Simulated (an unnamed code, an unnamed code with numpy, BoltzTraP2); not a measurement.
# Strain and the band edges of MgTe2Pb (invented, alpha-NaFeO2 type), part 2 of 2

What does a small strain do to the gap and valleys of MgTe2Pb (invented, alpha-NaFeO2 type)? The cell was relaxed beforehand at this level; its volume lies 6.6 % under that of the starting entry.

unnamed code; DFT PBEsol, scalar-relativistic, plane waves, PAW.

So far. Step 5 (Strained cell: uniform, -0.5 %): The pressure is 0.74 GPa.

## 9. Strained cell: along z, -0.5 %

The same strain reversed: the difference of the two runs gives the linear term.

The cell differs from the one that the last finished run ended in (a 7.646 → 7.578 Å, b 7.646 → 7.578 Å, c 7.646 → 7.578 Å, α 33.2 → 33.5°, β 33.2 → 33.5°, γ 33.2 → 33.5°).

Input file input.yaml:

```yaml
crystal:
  lattice:
    - [2.1821196139, 1.2598473465, 7.1468336561]
    - [-2.1821196139, 1.2598473465, 7.1468336561]
    - [0.0, -2.5196946929, 7.1468336561]
  atoms:
    - { symbol: Mg, position: [1.0, 0.0, 0.0] }
    - { symbol: Pb, position: [0.5, 0.5, 0.5] }
    - { symbol: Te, position: [0.2591042768, 0.2591042768, 0.2591042768] }
    - { symbol: Te, position: [0.7408957232, 0.7408957232, 0.7408957232] }
kpoints:
  mp_grid: { grid: [9, 9, 9] }
hamiltonian:
  xc: pbesol
scf:
  occupations: { method: gaussian, width: 0.01 }
  n_extra_bands: 7
output:
  forces: true
  stress: true
  eigenvalues: true
  eigenstates:
    kpoints:
      - [0.0, 0.0, 0.5]
      - [0.0, 0.5, 0.0]
      - [0.5, 0.0, 0.0]
      - [-0.246274583, 0.5, 0.246288172]
      - [-0.246274583, 0.246288172, 0.5]
      - [0.5, -0.246274583, 0.246288172]
      - [0.5, 0.5, 0.5]
  write_potential: true
  volumetric_format: npy
relax:
  adjacent_minimum: "off"
  f_tol: 0.002
  max_steps: 30
```

Command:

```sh
$ dft run input.yaml --threads 2 --pin off --max-ram 5120MiB --backend cpu --events-out ev --progress --plain --runs-dir out
```

Numbers of over 12 decimals in the logs are rounded to 6 here.

Log:

```text
[...]
Crystal: 4 atoms, lattice volume = 117.886 Å³
Basis set: ecut = 420 eV, 2297 PW (Γ), FFT grids on a1−a2, a2, −a2+a3, exchange–correlation on 60×108×60 points (8 copies of the dense FFT grid, shifted against one another)
Bands: 35, of which v1, the nominal top of the filled ones, is band 28 counted from 1 (27 counted from 0)
Symmetry: 12 space group operations
[...]
--- Relaxed structure (3 steps of the walk, 3 accepted, 0 SCFs on fresh bases) ---
  F+E_penalty+E_count = -27472.34935282 eV   max|allowed force component| = 4.360e-6 eV/Å
  atoms:
    - { symbol: Mg, position: [1.000000, 0.0, 0.0] }
    - { symbol: Pb, position: [0.500000, 0.500000, 0.500000] }
    - { symbol: Te, position: [0.259134, 0.259134, 0.259134] }
    - { symbol: Te, position: [0.740866, 0.740866, 0.740866] }
[key lines of the parts left out:]
SCF converged after 4 iterations
Free energy (F): -27472.349353 eV
Fermi energy:    9.073116 eV
P = ⅓ Tr σ = 0.2445 GPa (2.445 kbar)
```

Elapsed: 55 s, on 2 threads of Arm Neoverse N1, shared host; peak memory 0.58 GiB; 1.8 min of CPU time.

From the run's Fermi level; bands 1 to 28 are filled. Levels at the listed points:

```
     k1       k2      k3  band 26 (eV)  band 27 (eV)  band 28 (eV)  band 29 (eV)  band 30 (eV)  band 31 (eV)
      0        0     0.5        -2.535        -2.387        -1.659        0.0498         2.829         3.028
      0      0.5       0        -2.535        -2.387        -1.659        0.0498         2.829         3.028
    0.5        0       0        -2.535        -2.387        -1.659        0.0498         2.829         3.028
-0.2463      0.5  0.2463        -2.638        -2.271          -2.2        0.2069         2.758         3.032
-0.2463   0.2463     0.5        -2.638        -2.271          -2.2        0.2069         2.758         3.032
    0.5  -0.2463  0.2463        -2.638        -2.271          -2.2        0.2069         2.758         3.032
    0.5      0.5     0.5        -1.169        -1.169       -0.0771        0.9217         2.029         2.029
```

## 10. Deformation potentials

Levels of different cells share no zero. Differences between bands need none; single edges are taken against a deep semicore band.

This step: DFT PBEsol, scalar-relativistic, plane waves, PAW (unnamed code with numpy post-processing).

Numbers from this step:

| Quantity | Value |
| --- | --- |
| modulus for uniform scaling (Voigt) | 47.4 GPa |
| conduction volume potential | 1.983 eV, from the deepest semicore band |
| valence volume potential | -1.029 eV, from the deepest semicore band |
| longitudinal constants | 76.4, 76.4, 73.3 GPa, along x, y and z of the run's Cartesian frame, ions relaxed |
| effective acoustic potentials | 2.86, 1.2 eV, electrons and holes, as the scattering model takes them: the volume part, with a shear part where a uniaxial potential or b and d were obtained; below cubic symmetry the r.m.s. over the strain directions that were run, each counted once |
| bulk modulus | 47.4 GPa |
| volume deformation potential of the gap | 3.012 eV, dE_gap/dlnV |
| pressure coefficient of the gap | -63 meV/GPa |

Central differences at +-0.005; hydro per unit volume strain; mean over a degenerate set; potential at the nuclei: smooth potential under a Gaussian of 0.2 Å, mean over atoms; neither reference gives absolute potentials. Deformation, by row:

```
strain        band               point  kx (Å⁻¹)  ky (Å⁻¹)  kz (Å⁻¹)  dE/d(strain), from the electrostatic potential at the nuclei (eV)  the same from the deepest semicore band (eV)  lowest branch less the mean (eV)  highest branch less the mean (eV)
 hydro  conduction                   L         0     0.831    -0.146                                                                  -                                         1.983                                 -                                  -
 hydro  conduction  (-0.75,-0.5,-0.25)     0.365     0.633    -0.437                                                                  -                                         1.843                                 -                                  -
 hydro     valence                   T         0         0    -0.437                                                                  -                                        -1.029                                 -                                  -
    xx  conduction                   L         0     0.831    -0.146                                                                  -                                        -2.099                                 -                                  -
    xx  conduction                   L      0.72    -0.416    -0.146                                                                  -                                         3.884                                 -                                  -
    xx  conduction  (-0.75,-0.5,-0.25)     0.365     0.633    -0.437                                                                  -                                         3.035                                 -                                  -
    xx  conduction  (-0.75,-0.5,-0.25)     0.731         0    -0.437                                                                  -                                         3.722                                 -                                  -
    xx     valence                   T         0         0    -0.437                                                                  -                                        -0.802                                 -                                  -
    zz  conduction                   L         0     0.831    -0.146                                                                  -                                         2.204                                 -                                  -
    zz  conduction  (-0.75,-0.5,-0.25)     0.365     0.633    -0.437                                                                  -                                        -0.982                                 -                                  -
    zz     valence                   T         0         0    -0.437                                                                  -                                        -1.503                                 -                                  -
```

One per cent more volume, by uniform scaling, moves the gap of 0.15 eV by +30 meV.

## 11. Outcome

```json
{
  "modulus for uniform scaling (Voigt)": "47.4 GPa",
  "conduction volume potential": "1.983 eV, from the deepest semicore band",
  "valence volume potential": "-1.029 eV, from the deepest semicore band",
  "longitudinal constants": "76.4, 76.4, 73.3 GPa, along x, y and z of the run's Cartesian frame, ions relaxed",
  "effective acoustic potentials": "2.86, 1.2 eV, electrons and holes, as the scattering model takes them: the volume part, with a shear part where a uniaxial potential or b and d were obtained; below cubic symmetry the r.m.s. over the strain directions that were run, each counted once",
  "bulk modulus": "47.4 GPa",
  "volume deformation potential of the gap": "3.012 eV, dE_gap/dlnV",
  "pressure coefficient of the gap": "-63 meV/GPa"
}
```

The gap changes by 3.01 eV per unit of uniform volume strain, and by -63 meV per GPa of hydrostatic pressure. Uniform shrinking of the cell narrows the gap. Differences between bands need no reference. Shifts of a single edge depend on the reference, and the one used here is not absolute. Spin–orbit coupling is left out, which can shift and split bands of the heavier elements. The structure was built on a prototype and is not known to exist; its stability against other structures was not tested.

[Launcher and loader lines and one remark on files are left out of these logs.]

[Logs are printed without paths, hosts, clocks, repeated set-up lines and the standing remarks that a program may print on its own settings, such as how far it seeks lower states.]

[Hosts, paths, dates, database ids (printed as entryN), source tags and the programs' standing remarks are cut or masked in the printed files.]
